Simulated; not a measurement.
# Gaps and forces of random alloy of the tetragonal HfO2-TiO2 line, x = 0.0625 (96 atoms) up the ladder of functionals, part 2 of 2

What does exact exchange change in random alloy of the tetragonal HfO2-TiO2 line, x = 0.0625 (96 atoms)?

Kohn-Sham DFT, PBE, PAW (set soft_2), plane waves.

The cell: 30 Hf, 64 O and 2 Ti. The host structure and its lattice constant were typed by rule, without a check against the phase diagram. The Brillouin zone is sampled at Γ only, in a cell whose shortest periodic width is 10 Å. No spin–orbit coupling is included.

So far. Step 6 (Functional PBEsol): Forces differ from the reference by 29 meV/Å r.m.s., 6.2 % of their size; the pressure by -7.7 GPa and the gap by -0.010 eV. Step 7 (A run with a doubtful setting): The fault in the input: a smearing of electronvolts (scf.occupations.width = 1.0). The fix is to set scf.occupations.width back to 0.025.

## Step 9: The reference in detail (continued)

Electrostatic potential energy in the ac plane at fractional y = 0.374, with atoms of Hf and Ti within 0.2 Å of it. With pseudopotentials it is smooth inside the atoms' cores, unlike the true potential.

Ten even steps from '0' (-25 eV) to '9' (20 eV), each cell a mean:
```
5689999999987546799999999875
0158999999973001489999999730
1027999999861010279999998610
0037999999862000379999998620
2468999999986324789999999853
7899999999998878999988999987
9999976578999999998755689999
9999741126899999997300158999
9998610004899999985001037999
9999720015899999986100047999
9999864358999999998532478999
8999998889999889999877899998
5689999999987556899999999975
0158999999973001589999999730
1027999999851010379999998610
0037999999861000379999998620
2468999999985324789999999863
7889998899998778999988999987
9999976568999999999765689999
9999741015899999997300158999
9998610102799999985101037999
9998620003799999986200037999
9999852236899999998532368999
8999987778999888999877889998
```
Columns run along a (10.1 Å; values clipped at the 3rd and 97th percentile), rows up along c (10.4 Å). Atoms in or near the plane, at fractional coordinates: Hf at (0.25, 0.12), Hf at (0.00, 0.38), Ti at (0.25, 0.63), Hf at (0.00, 0.88), Hf at (0.75, 0.13), Hf at (0.50, 0.38), Hf at (0.75, 0.63), Hf at (0.50, 0.88).

Mean Löwdin charges: Hf +1.45, O -0.68, Ti +1.46 e.

## Step 10: Distances and neighbours

These statistics describe the geometry on which the runs were made.

Density 10.1 g/cm³, 11.13 Å³ an atom.

g(r), total and by pair (bins of 0.2 Å):

```csv
r (Å),total,O-O,O-Hf,O-Ti,Hf-Hf,Hf-Ti,Ti-Ti
2.00,2.40,0.00,5.40,5.45,0.00,0.00,0.00
2.20,0.35,0.00,0.79,0.73,0.00,0.00,0.00
2.40,2.09,0.00,4.72,4.71,0.00,0.00,0.00
2.60,2.64,5.94,0.00,0.00,0.00,0.00,0.00
2.80,0.00,0.00,0.00,0.00,0.00,0.00,0.00
3.00,0.00,0.00,0.00,0.00,0.00,0.00,0.00
3.20,0.78,1.75,0.00,0.00,0.00,0.00,0.00
3.40,0.32,0.71,0.00,0.00,0.00,0.00,0.00
3.60,2.28,2.08,0.00,0.00,12.15,12.96,0.00
3.80,0.00,0.00,0.00,0.00,0.00,0.00,0.00
4.00,1.51,1.65,1.77,1.60,0.00,0.00,0.00
4.20,2.09,0.00,4.71,4.55,0.00,0.00,0.00
4.40,1.76,2.70,1.22,1.75,0.00,0.00,0.00
4.60,0.52,0.01,1.18,0.96,0.00,0.00,0.00
4.80,0.00,0.00,0.00,0.00,0.00,0.00,0.00
5.00,0.64,0.95,0.00,0.00,1.96,1.94,0.00
5.20,0.42,0.67,0.00,0.00,1.08,1.31,0.00
5.40,1.52,0.84,2.59,2.59,0.00,0.00,0.00
5.60,1.41,2.21,0.97,0.96,0.00,0.00,0.00
5.80,1.18,1.07,1.58,1.59,0.00,0.00,0.00
6.00,0.64,1.44,0.00,0.00,0.00,0.00,0.00
6.20,1.07,0.89,0.00,0.00,6.02,6.03,10.95
6.40,1.61,2.33,0.75,0.88,2.14,1.94,0.00
6.60,1.34,0.08,2.96,2.69,0.00,0.00,0.00
6.80,0.26,0.00,0.58,0.72,0.00,0.00,0.00
7.00,0.25,0.01,0.54,0.54,0.02,0.00,0.00
7.20,0.96,1.45,0.00,0.00,2.84,3.12,0.00
7.40,1.77,1.05,2.90,3.00,0.18,0.13,0.00
```

Bonds by pair of elements; cutoffs follow the first minimum of g(r), held within bounds set by covalent radii, and pairs that aren't listed don't count as bonded:

```csv
pair A-B,cutoff (Å),bonds,mean length (Å),spread (Å),shortest (Å),B about A,A about B
O-Hf,2.82,240,2.22,0.153,2.01,3.75,8
O-Ti,2.64,16,2.23,0.155,2.04,0.25,8
```

How many atoms have how many bonded neighbours:

```csv
element,mean,4,8
Hf,8,0,30
O,4,64,0
Ti,8,0,2
```

Counting bonds as in the table, all Hf atoms have 8, all O atoms have 4 and all Ti atoms have 8 bonded neighbours.

A closer look about O24, which bears the longest force: 15 atoms, nearest first, numbered in the order of the input, with positions taken from that point.

```csv
atom,x,y,z,distance (Å),bonds,Löwdin charge (e),Fx,Fy,Fz (eV/Å)
O24,0.00,0.00,0.00,0.00,4,-0.66,1.33,1.62,-0.33
Hf19,-1.24,-1.22,-1.02,2.02,8,1.44,-0.53,-0.23,-0.70
Ti13,1.27,1.30,-1.00,2.07,8,1.46,0.74,-0.35,-0.26
Hf14,1.31,-1.24,1.56,2.38,8,1.45,0.12,-0.08,0.44
Hf20,-1.22,1.30,1.59,2.39,8,1.45,-0.59,0.22,-0.04
O16,0.02,-2.50,0.57,2.56,4,-0.67,0.05,0.22,-0.49
O70,-2.52,0.01,0.57,2.58,4,-0.67,0.59,0.68,-0.43
O22,2.55,0.04,0.53,2.61,4,-0.68,-0.23,0.02,0.03
O11,0.01,0.02,-2.61,2.61,4,-0.68,0.19,0.17,0.27
O40,0.00,2.58,0.54,2.64,4,-0.68,0.66,-0.18,-0.35
O23,0.05,0.06,2.66,2.66,4,-0.68,0.26,-0.27,-0.73
O15,0.01,-2.47,-2.07,3.22,4,-0.68,0.10,-0.55,0.11
O39,0.03,2.53,-2.08,3.28,4,-0.67,0.92,-0.53,0.89
O21,2.54,0.05,-2.07,3.28,4,-0.67,-0.81,0.78,0.93
O69,-2.53,-0.01,-2.11,3.29,4,-0.69,0.03,0.30,0.86
```

The column of bonds counts only the pairs O-Hf within 2.82 Å, O-Ti within 2.64 Å; other neighbours, such as metal atoms beside each other in a compound, aren't counted, and periodic images can show an atom twice.

## Step 11: Outcome

- free energy per atom: -5344.9889 eV/atom
- density: 10.06 g/cm³
- pressure: 2.472 GPa
- r.m.s. force component: 0.4614 eV/Å
- gap (highest filled to lowest empty level): 2.27 eV
- wall time of the 6 DFT runs: 16 min

In words: In order of size, the gap is 2.22 eV (LDA), 2.26 eV (PBEsol), 2.27 eV (PBE), 2.57 eV (r2SCAN) and 3.77 eV (HSE06). Among the changes of functional, dispersion, potentials or spin set against this reference, functional LDA moves the forces most, by 62 meV/Å r.m.s. (14 %). The gap changes by +1.50 eV with HSE06.

Between filled and empty levels lie 2.27 eV at Γ alone; the mesh holds the band edges only if they fold onto it, so the gap at this level can be narrower or closed. Counting bonds as in the table, all Hf atoms have 8, all O atoms have 4 and all Ti atoms have 8 bonded neighbours.

What to keep in mind: The geometry was built by rule, was displaced at random and isn't relaxed at this level: its force components are 0.46 eV/Å r.m.s. The pressure of 2.5 GPa belongs to a cell and atoms that aren't relaxed at this level.

Measured cost of this study's runs, whether or not they are used above (Hf15TiO32, 96 atoms, k-mesh 1×1×1), all on 4 threads of Arm Neoverse V2, shared host:

| run | level | cutoff | wall time |
| --- | --- | --- | --- |
| SCF and DOS | PBE | 420 eV | 41 s |
| SCF and DOS | HSE06 | 420 eV | 12 min |
| SCF and DOS | r2SCAN | 500 eV | 73 s |
| SCF and DOS | LDA | 420 eV | 38 s |
| SCF and DOS | PBEsol | 420 eV | 38 s |
| SCF (altered settings) | PBE | 420 eV | 24 s |

[Logs are printed without paths, hosts, clocks, repeated set-up lines and the standing remarks that a program may print on its own settings, such as how far it seeks lower states.]

[Hosts, paths, dates, database ids (printed as entryN), source tags and the programs' standing remarks are cut or masked in the printed files.]
